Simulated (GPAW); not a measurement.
# Work function of CrGe2N4 monolayer at several levels

How far do functional and basis move the work function of CrGe2N4 monolayer?

Main program and level: GPAW 26.7.0; GPAW, PAW setups; layer in a repeated cell with vacuum, relaxation of atoms and in-plane cell, in the first sound run; inputs show where later runs differ.

## (1) The starting structure

The cell holds 7 atoms: 4 N, 2 Ge and 1 Cr. Its edges and angles: a = 3.020 Å, b = 3.020 Å, c = 22.855 Å, α = 90.0°, β = 90.0°, γ = 120.0°. Vacuum lies along c.

## (2) Relaxation

Forces are removed first; all later runs use this geometry.

Input file run.py:

```python
import json
import numpy as np
from ase import Atoms
from ase.filters import FrechetCellFilter
from ase.optimize import BFGS
from gpaw import GPAW, PW

slab = Atoms(
    ['N', 'Ge', 'N', 'Cr', 'N', 'Ge', 'N'],
    positions=[
        [0.00000, 0.00000, 8.00000],
        [-0.00000, 1.74360, 8.58776],
        [-0.00000, 1.74360, 10.42776],
        [0.00000, 0.00000, 11.42776],
        [-0.00000, 1.74360, 12.42776],
        [-0.00000, 1.74360, 14.26776],
        [0.00000, 0.00000, 14.85553]],
    cell=[[3.02, 0.0, 0.0], [-1.51, 2.6154, 0.0], [0.0, 0.0, 22.8555]],
    pbc=[True, True, True])

slab.calc = GPAW(mode=PW(600), xc='PBE', kpts={'size': (12, 12, 1), 'gamma': True},
                 occupations={'name': 'fermi-dirac', 'width': 0.05}, nbands='200%',
                 convergence={'density': 1e-05}, maxiter=200,
                 symmetry={'tolerance': 1e-3}, txt='slab.txt')
result = {}
# The in-plane cell is free; stress needs a cell that repeats along all three vectors
path = []
opt = BFGS(FrechetCellFilter(slab, mask=[1, 1, 0, 0, 0, 1]), maxstep=0.2)
opt.attach(lambda: path.append((slab.get_potential_energy(), slab.positions.tolist(), slab.get_forces().tolist())))
result['relaxed'] = bool(opt.run(fmax=0.02, steps=45))
result['path'] = path
result['cell'] = slab.cell.tolist()
print('in-plane lattice', slab.cell.cellpar().round(4)[[0, 1, 5]])
energy = slab.get_potential_energy()
fermi = slab.calc.get_fermi_level()
v = slab.calc.get_electrostatic_potential().mean((0, 1)) - fermi
n = slab.calc.get_pseudo_density().mean((0, 1))
L = slab.cell[2, 2]
z = np.arange(len(v)) * L / len(v)
low, high = slab.positions[:, 2].min(), slab.positions[:, 2].max()
below, above = np.interp([low - 5.8, high + 5.8], z, v)
slopes = [np.interp(x, z, np.gradient(v, z)) for x in (low - 5.8, high + 5.8)]
eps = np.array([[slab.calc.get_eigenvalues(k, s) for k in range(len(slab.calc.get_ibz_k_points()))]
                for s in range(slab.calc.get_number_of_spins())]) - fermi
top, bottom = eps[eps < 0].max(), eps[eps > 0].min()
dipole = slab.get_dipole_moment()[2]
print(f'energy {energy:.4f} eV, Fermi level {fermi:.4f} eV, dipole {dipole:.5f} e A')
print(f'potential 5.8 A off the faces, from the Fermi level: lower {below:.4f} eV, upper {above:.4f} eV')
print(f'slope of the potential there: lower {slopes[0]:.5f}, upper {slopes[1]:.5f} eV/A')
print(f'nearest levels on the mesh: {top:.4f} and {bottom:.4f} eV')
print('magnetic moment', round(slab.get_magnetic_moment(), 3))
result.update(energy=energy, fermi=fermi, dipole=dipole, below=below, above=above, slopes=slopes, edges=[top, bottom],
              z=z.tolist(), v=v.tolist(), n=n.tolist(), positions=slab.positions.tolist(),
              forces=slab.get_forces(apply_constraint=False).tolist(), moments=slab.get_magnetic_moments().tolist())
json.dump(result, open('result.json', 'w'))
```

Command:

```
> OMP_NUM_THREADS=1 OPENBLAS_NUM_THREADS=1 python run.py
```

What it wrote:

```text
Step          Energy          fmax
BFGS:    0      -50.889150        2.002349
BFGS:    1      -51.019821        1.096905
BFGS:    2      -51.237603        1.059377
BFGS:    3      -51.344709        1.245389
BFGS:    4      -51.436879        1.050994
BFGS:    5      -51.489727        0.577142
BFGS:    6      -51.505619        0.278679
BFGS:    7      -51.507808        0.175049
BFGS:    8      -51.507158        0.165995
BFGS:    9      -51.503212        0.122828
BFGS:   10      -51.494344        0.101386
BFGS:   11      -51.487723        0.051761
BFGS:   12      -51.487178        0.012141
in-plane lattice [  2.9294   2.9294 120.    ]
energy -51.4865 eV, Fermi level 0.5221 eV, dipole 0.00196 e A
potential 5.8 A off the faces, from the Fermi level: lower 5.8864 eV, upper 5.8846 eV
slope of the potential there: lower -0.00022, upper 0.00113 eV/A
nearest levels on the mesh: -0.1699 and 0.1258 eV
magnetic moment 0.0
```

Run time: 14 min. Hardware: 1 thread of AMD EPYC 7B13 (Zen 3), shared host; peak memory 0.75 GiB.

This run has no spin polarisation, although Cr can carry a moment.

Numbers from this step:

- dipole along the normal: 0.001960 e·Å
- levels nearest the Fermi level on the mesh: -0.1699, 0.1258 eV from the Fermi level

The electrostatic potential energy of an electron (without an applied field's), less the Fermi level, planar mean oscillates, so the rows of the table below give means over windows of 1.19 Å about each position, cut where the curve ends. Its maxima inside the range that stand out by 2 % of the span (Å: eV): 9.6: 0.446, 10.8: -6.85, 12.1: -6.85, 13.3: 0.444. Its minima: 8.4: -24.0, 10.3: -12.3, 11.4: -17.9, 12.5: -12.3, 14.5: -24.0.

Table of electrostatic potential energy of an electron (without an applied field's), less the Fermi level, planar mean by z; means over each step:

z (Å), electrostatic potential energy of an electron (without an applied field's), less the Fermi level, planar mean (eV) and a bar from the least value:
```
     0.59        5.9 ##############################
     1.78        5.9 ##############################
     2.97        5.9 ##############################
     4.17        5.9 ##############################
     5.35        5.9 ##############################
     6.54        4.6 ############################
     7.73      -14.8 #####
     8.93      -10.8 ##########
    10.12       -6.0 ################
    11.30      -13.1 #######
    12.49       -7.6 ##############
    13.69       -6.1 ################
    14.88      -19.0 
    16.06        2.8 ##########################
    17.25        5.8 ##############################
    18.44        5.9 ##############################
    19.63        5.9 ##############################
    20.82        5.9 ##############################
    22.01        5.9 ##############################
```

The pseudo valence density, planar mean oscillates, so the rows of the table below give means over windows of 1 Å about each position, cut where the curve ends. Its maxima inside the range that stand out by 2 % of the span (Å: e/Å³): 7.8: 0.905, 8.8: 0.325, 10.5: 0.749, 11.5: 0.613, 12.4: 0.749, 14.1: 0.325, 15.1: 0.905. Its minima: 8.5: 0.132, 9.3: 0.221, 11.0: 0.528, 11.9: 0.528, 13.5: 0.221, 14.4: 0.132.

Pseudo valence density, planar mean against z; means over each step:

z (Å), pseudo valence density, planar mean (e/Å³) and a bar:
```
        4      0.000 
        5      0.000 
        6      0.012 #
        7      0.291 #############
        8      0.628 ###########################
        9      0.255 ###########
       10      0.542 #######################
       11      0.604 ##########################
       12      0.623 ###########################
       13      0.468 ####################
       14      0.250 ###########
       15      0.694 ##############################
       16      0.201 #########
       17      0.007 
       18      0.000 
       19      0.000
```

The relaxation lowered the energy of the cell by 0.604 eV (energies extrapolated to zero smearing; the optimiser's log prints free energies). The largest force left on a free atom is 0.012 eV/Å.

## (3) Plane waves, PBE

The work function is the vacuum plateau of the electrostatic potential less the Fermi level; a dipole layer lets the two faces have plateaus of their own.

This step: GPAW, PAW setups; slab in vacuum (GPAW 26.7.0).

The cell differs from the one that the last finished run ended in (c 22.855 → 23.475 Å).

run.py: that of step 2 with these lines changed.

```diff
@@ -3,4 +3,2 @@
 from ase import Atoms
-from ase.filters import FrechetCellFilter
-from ase.optimize import BFGS
 from gpaw import GPAW, PW
@@ -10,25 +8,18 @@
     positions=[
-        [0.00000, 0.00000, 8.00000],
-        [-0.00000, 1.74360, 8.58776],
-        [-0.00000, 1.74360, 10.42776],
-        [0.00000, 0.00000, 11.42776],
-        [-0.00000, 1.74360, 12.42776],
-        [-0.00000, 1.74360, 14.26776],
-        [0.00000, 0.00000, 14.85553]],
-    cell=[[3.02, 0.0, 0.0], [-1.51, 2.6154, 0.0], [0.0, 0.0, 22.8555]],
-    pbc=[True, True, True])
+        [0.00000, -0.00000, 8.00000],
+        [-0.00000, 1.69131, 8.70904],
+        [0.00000, 1.69131, 10.60282],
+        [-0.00000, 0.00000, 11.73759],
+        [0.00000, 1.69131, 12.87236],
+        [0.00000, 1.69131, 14.76615],
+        [0.00000, 0.00000, 15.47519]],
+    cell=[[2.92943, -0.0, 0.0], [-1.46471, 2.53696, 0.0], [0.0, 0.0, 23.4752]],
+    pbc=[True, True, False])
 
-slab.calc = GPAW(mode=PW(600), xc='PBE', kpts={'size': (12, 12, 1), 'gamma': True},
+slab.calc = GPAW(mode=PW(500), xc='PBE', kpts={'size': (12, 12, 1), 'gamma': True},
                  occupations={'name': 'fermi-dirac', 'width': 0.05}, nbands='200%',
                  convergence={'density': 1e-05}, maxiter=200,
+                 poissonsolver={'dipolelayer': 'xy'},
                  symmetry={'tolerance': 1e-3}, txt='slab.txt')
 result = {}
-# The in-plane cell is free; stress needs a cell that repeats along all three vectors
-path = []
-opt = BFGS(FrechetCellFilter(slab, mask=[1, 1, 0, 0, 0, 1]), maxstep=0.2)
-opt.attach(lambda: path.append((slab.get_potential_energy(), slab.positions.tolist(), slab.get_forces().tolist())))
-result['relaxed'] = bool(opt.run(fmax=0.02, steps=45))
-result['path'] = path
-result['cell'] = slab.cell.tolist()
-print('in-plane lattice', slab.cell.cellpar().round(4)[[0, 1, 5]])
 energy = slab.get_potential_energy()
```

What it wrote:

```text
energy -49.8185 eV, Fermi level 0.3814 eV, dipole 0.00135 e A
potential 5.8 A off the faces, from the Fermi level: lower 5.8547 eV, upper 5.8611 eV
slope of the potential there: lower -0.00098, upper 0.00098 eV/A
nearest levels on the mesh: -0.1734 and 0.1269 eV
magnetic moment 0.0
```

Run time: 42 s. Hardware: 1 thread; peak memory 0.25 GiB.

This step gave:

- dipole along the normal: 0.001355 e·Å
- levels nearest the Fermi level on the mesh: -0.1734, 0.1269 eV from the Fermi level
- upper work function: 5.861 eV
- lower work function: 5.855 eV

The electrostatic potential energy of an electron (without an applied field's), less the Fermi level, planar mean oscillates, so the rows of the table below give means over windows of 1.13 Å about each position, cut where the curve ends. Its maxima inside the range that stand out by 2 % of the span (Å: eV): 10.0: 0.401, 11.1: -6.96, 12.4: -6.95, 13.5: 0.405. Its minima: 8.6: -23.9, 10.6: -12.4, 11.7: -17.9, 12.9: -12.4, 14.8: -23.9.

The electrostatic potential energy of an electron (without an applied field's), less the Fermi level, planar mean by z; means over each step:

| z (Å) | electrostatic potential energy of an electron (without an applied field's), less the Fermi level, planar mean (eV) |
| --- | --- |
| 0.56 | 5.86 |
| 1.69 | 5.86 |
| 2.82 | 5.85 |
| 3.95 | 5.85 |
| 5.08 | 5.85 |
| 6.21 | 5.70 |
| 7.34 | -0.465 |
| 8.47 | -20.5 |
| 9.60 | -3.98 |
| 10.73 | -8.27 |
| 11.86 | -13.3 |
| 12.99 | -6.50 |
| 14.12 | -8.37 |
| 15.25 | -18.3 |
| 16.38 | 3.06 |
| 17.52 | 5.79 |
| 18.64 | 5.85 |
| 19.77 | 5.86 |
| 20.90 | 5.86 |
| 22.04 | 5.86 |
| 23.16 | 5.86 |

The pseudo valence density, planar mean oscillates, so the rows of the table below give means over windows of 0.5 Å about each position, cut where the curve ends. Its maxima inside the range that stand out by 2 % of the span (Å: e/Å³): 8.08: 0.895, 9.20: 0.325, 10.70: 0.752, 11.64: 0.611, 12.77: 0.752, 14.27: 0.325, 15.40: 0.895. Its minima: 8.83: 0.147, 9.58: 0.224, 11.27: 0.532, 12.21: 0.532, 13.90: 0.224, 14.65: 0.147.

Pseudo valence density, planar mean against z; means over each step:

z (Å), pseudo valence density, planar mean (e/Å³) and a bar:
```
      4.5      0.000 
      5.0      0.000 
      5.5      0.001 
      6.0      0.003 
      6.5      0.015 #
      7.0      0.092 ###
      7.5      0.413 ###############
      8.0      0.824 ##############################
      8.5      0.489 ##################
      9.0      0.252 #########
      9.5      0.254 #########
     10.0      0.357 #############
     10.5      0.665 ########################
     11.0      0.653 ########################
     11.5      0.571 #####################
     12.0      0.569 #####################
     12.5      0.662 ########################
     13.0      0.654 ########################
     13.5      0.343 ############
     14.0      0.257 #########
     14.5      0.247 #########
     15.0      0.523 ###################
     15.5      0.816 ##############################
     16.0      0.386 ##############
     16.5      0.085 ###
     17.0      0.015 #
     17.5      0.003 
     18.0      0.001 
     18.5      0.000 
     19.0      0.000
```

Force by atom:

| atom | x (eV/Å) | y (eV/Å) | z (eV/Å) | size |
| --- | --- | --- | --- | --- |
| N1 | 0.0000 | 0.0000 | -0.0102 | 0.0102 |
| Ge2 | 0.0000 | 0.0000 | 0.0581 | 0.0581 |
| N3 | 0.0000 | 0.0000 | -0.0484 | 0.0484 |
| Cr4 | 0.0000 | 0.0000 | 0.0000 | 0.0000 |
| N5 | 0.0000 | 0.0000 | 0.0484 | 0.0484 |
| Ge6 | 0.0000 | 0.0000 | -0.0581 | 0.0581 |
| N7 | 0.0000 | 0.0000 | 0.0102 | 0.0102 |

The potential is flat to 9.8e-4 eV/Å where it is read, so the vacuum is wide enough.

## (4) Self-consistent run: xc = "RPBE"

The same geometry under RPBE, to see how far the functional moves the levels against the vacuum.

run.py: that of step 3 with these lines changed.

```diff
@@ -18,3 +18,3 @@
 
-slab.calc = GPAW(mode=PW(500), xc='PBE', kpts={'size': (12, 12, 1), 'gamma': True},
+slab.calc = GPAW(mode=PW(500), xc='RPBE', kpts={'size': (12, 12, 1), 'gamma': True},
                  occupations={'name': 'fermi-dirac', 'width': 0.05}, nbands='200%',
```

What it wrote:

```text
energy -46.8351 eV, Fermi level 0.5198 eV, dipole 0.00135 e A
potential 5.8 A off the faces, from the Fermi level: lower 5.7069 eV, upper 5.7133 eV
slope of the potential there: lower -0.00097, upper 0.00097 eV/A
nearest levels on the mesh: -0.1702 and 0.1259 eV
magnetic moment 0.0
```

Wall time 43 s (1 thread); peak memory 0.25 GiB.

Numbers from this step:

| Item | Value |
| --- | --- |
| dipole along the normal | 0.001348 e·Å |
| levels nearest the Fermi level on the mesh | -0.1702, 0.1259 eV from the Fermi level |
| upper work function | 5.713 eV |
| lower work function | 5.707 eV |

The electrostatic potential energy of an electron (without an applied field's), less the Fermi level, planar mean oscillates, so the rows of the table below give means over windows of 1.13 Å about each position, cut where the curve ends. Its maxima inside the range that stand out by 2 % of the span (Å: eV): 10.0: 0.279, 11.1: -7.06, 12.4: -7.06, 13.5: 0.282. Its minima: 8.6: -24.0, 10.6: -12.5, 11.7: -18.0, 12.9: -12.5, 14.8: -24.0.

Electrostatic potential energy of an electron (without an applied field's), less the Fermi level, planar mean against z; means over each step:

| z (Å) | electrostatic potential energy of an electron (without an applied field's), less the Fermi level, planar mean (eV) |
| --- | --- |
| 0.56 | 5.71 |
| 1.69 | 5.71 |
| 2.82 | 5.71 |
| 3.95 | 5.70 |
| 5.08 | 5.70 |
| 6.21 | 5.55 |
| 7.34 | -0.599 |
| 8.47 | -20.6 |
| 9.60 | -4.12 |
| 10.73 | -8.38 |
| 11.86 | -13.4 |
| 12.99 | -6.61 |
| 14.12 | -8.51 |
| 15.25 | -18.4 |
| 16.38 | 2.91 |
| 17.52 | 5.64 |
| 18.64 | 5.71 |
| 19.77 | 5.71 |
| 20.90 | 5.71 |
| 22.04 | 5.71 |
| 23.16 | 5.71 |

The pseudo valence density, planar mean oscillates, so the rows of the table below give means over windows of 0.5 Å about each position, cut where the curve ends. Its maxima inside the range that stand out by 2 % of the span (Å: e/Å³): 8.08: 0.894, 9.20: 0.323, 10.70: 0.751, 11.64: 0.612, 12.77: 0.751, 14.27: 0.323, 15.40: 0.894. Its minima: 8.83: 0.148, 9.58: 0.223, 11.27: 0.532, 12.21: 0.532, 13.90: 0.223, 14.65: 0.148.

The pseudo valence density, planar mean by z; means over each step:

| z (Å) | pseudo valence density, planar mean (e/Å³) |
| --- | --- |
| 4.5 | 2.5e-5 |
| 5.0 | 1.1e-4 |
| 5.5 | 5.9e-4 |
| 6.0 | 0.00297 |
| 6.5 | 0.0153 |
| 7.0 | 0.0921 |
| 7.5 | 0.414 |
| 8.0 | 0.824 |
| 8.5 | 0.489 |
| 9.0 | 0.252 |
| 9.5 | 0.253 |
| 10.0 | 0.357 |
| 10.5 | 0.665 |
| 11.0 | 0.653 |
| 11.5 | 0.572 |
| 12.0 | 0.570 |
| 12.5 | 0.662 |
| 13.0 | 0.654 |
| 13.5 | 0.343 |
| 14.0 | 0.256 |
| 14.5 | 0.246 |
| 15.0 | 0.524 |
| 15.5 | 0.816 |
| 16.0 | 0.387 |
| 16.5 | 0.0847 |
| 17.0 | 0.0144 |
| 17.5 | 0.00268 |
| 18.0 | 5.4e-4 |
| 18.5 | 1.1e-4 |
| 19.0 | 2.3e-5 |

Force by atom:

| atom | x (eV/Å) | y (eV/Å) | z (eV/Å) | size |
| --- | --- | --- | --- | --- |
| N1 | 0.000 | 0.000 | -0.237 | 0.237 |
| Ge2 | 0.000 | 0.000 | 0.097 | 0.097 |
| N3 | 0.000 | 0.000 | -0.169 | 0.169 |
| Cr4 | 0.000 | 0.000 | 0.000 | 0.000 |
| N5 | 0.000 | 0.000 | 0.169 | 0.169 |
| Ge6 | 0.000 | 0.000 | -0.097 | 0.097 |
| N7 | 0.000 | 0.000 | 0.237 | 0.237 |

The upper face's work function is 5.713 eV, against 5.861 eV in the first plane-wave PBE run at this geometry.

## (5) OptPBE vdW: xc = "optPBE-vdW"

The same geometry under optPBE-vdW, to see how far the functional moves the levels against the vacuum (the van der Waals functionals take revPBE setups).

run.py: that of step 4 with these lines changed.

```diff
@@ -18,3 +18,3 @@
 
-slab.calc = GPAW(mode=PW(500), xc='RPBE', kpts={'size': (12, 12, 1), 'gamma': True},
+slab.calc = GPAW(mode=PW(500), xc='optPBE-vdW', kpts={'size': (12, 12, 1), 'gamma': True},
                  occupations={'name': 'fermi-dirac', 'width': 0.05}, nbands='200%',
```

What it wrote:

```text
energy -88.3266 eV, Fermi level 0.1513 eV, dipole 0.00135 e A
potential 5.8 A off the faces, from the Fermi level: lower 6.1689 eV, upper 6.1753 eV
slope of the potential there: lower -0.00100, upper 0.00100 eV/A
nearest levels on the mesh: -0.1672 and 0.1220 eV
magnetic moment 0.0
```

Wall time 52 s (1 thread); peak memory 0.42 GiB.

Numbers from this step:

```
dipole along the normal                    : 0.001350 e·Å
levels nearest the Fermi level on the mesh : -0.1672, 0.1220 eV from the Fermi level
upper work function                        : 6.175 eV
lower work function                        : 6.169 eV
```

The electrostatic potential energy of an electron (without an applied field's), less the Fermi level, planar mean oscillates, so the rows of the table below give means over windows of 1.13 Å about each position, cut where the curve ends. Its maxima inside the range that stand out by 2 % of the span (Å: eV): 10.0: 0.452, 11.1: -6.84, 12.4: -6.84, 13.5: 0.456. Its minima: 8.6: -23.8, 10.6: -12.3, 11.7: -17.8, 12.9: -12.3, 14.8: -23.8.

Table of electrostatic potential energy of an electron (without an applied field's), less the Fermi level, planar mean by z; means over each step:

z (Å), electrostatic potential energy of an electron (without an applied field's), less the Fermi level, planar mean (eV) and a bar from the least value:
```
     0.56        6.2 ##############################
     1.69        6.2 ##############################
     2.82        6.2 ##############################
     3.95        6.2 ##############################
     5.08        6.2 ##############################
     6.21        6.0 ##############################
     7.34       -0.3 #######################
     8.47      -20.4 
     9.60       -3.9 ###################
    10.73       -8.2 ##############
    11.86      -13.2 ########
    12.99       -6.4 ################
    14.12       -8.3 ##############
    15.25      -18.2 ##
    16.38        3.3 ###########################
    17.52        6.1 ##############################
    18.64        6.2 ##############################
    19.77        6.2 ##############################
    20.90        6.2 ##############################
    22.04        6.2 ##############################
    23.16        6.2 ##############################
```

The upper face's work function is 6.175 eV, against 5.861 eV in the first plane-wave PBE run at this geometry.

## (6) Self-consistent run: xc = "vdW-DF2"

The same geometry under vdW-DF2, to see how far the functional moves the levels against the vacuum (the van der Waals functionals take revPBE setups).

run.py: that of step 5 with these lines changed.

```diff
@@ -18,3 +18,3 @@
 
-slab.calc = GPAW(mode=PW(500), xc='optPBE-vdW', kpts={'size': (12, 12, 1), 'gamma': True},
+slab.calc = GPAW(mode=PW(500), xc='vdW-DF2', kpts={'size': (12, 12, 1), 'gamma': True},
                  occupations={'name': 'fermi-dirac', 'width': 0.05}, nbands='200%',
```

What it wrote:

```text
energy -253.2006 eV, Fermi level -0.0183 eV, dipole 0.00135 e A
potential 5.8 A off the faces, from the Fermi level: lower 6.4476 eV, upper 6.4540 eV
slope of the potential there: lower -0.00110, upper 0.00110 eV/A
nearest levels on the mesh: -0.1672 and 0.1190 eV
magnetic moment 0.0
```

Elapsed: 51 s, on 1 thread; peak memory 0.42 GiB.

Numbers from this step:

* dipole along the normal: 0.001351 e·Å
* levels nearest the Fermi level on the mesh: -0.1672, 0.1190 eV from the Fermi level
* upper work function: 6.454 eV
* lower work function: 6.448 eV

The upper face's work function is 6.454 eV, against 5.861 eV in the first plane-wave PBE run at this geometry.

(Continued in part 2 of 2.)

[Logs are printed without paths, hosts, clocks, repeated set-up lines and the standing remarks that a program may print on its own settings, such as how far it seeks lower states.]

[Hosts, paths, dates, database ids (printed as entryN), source tags and the programs' standing remarks are cut or masked in the printed files.]
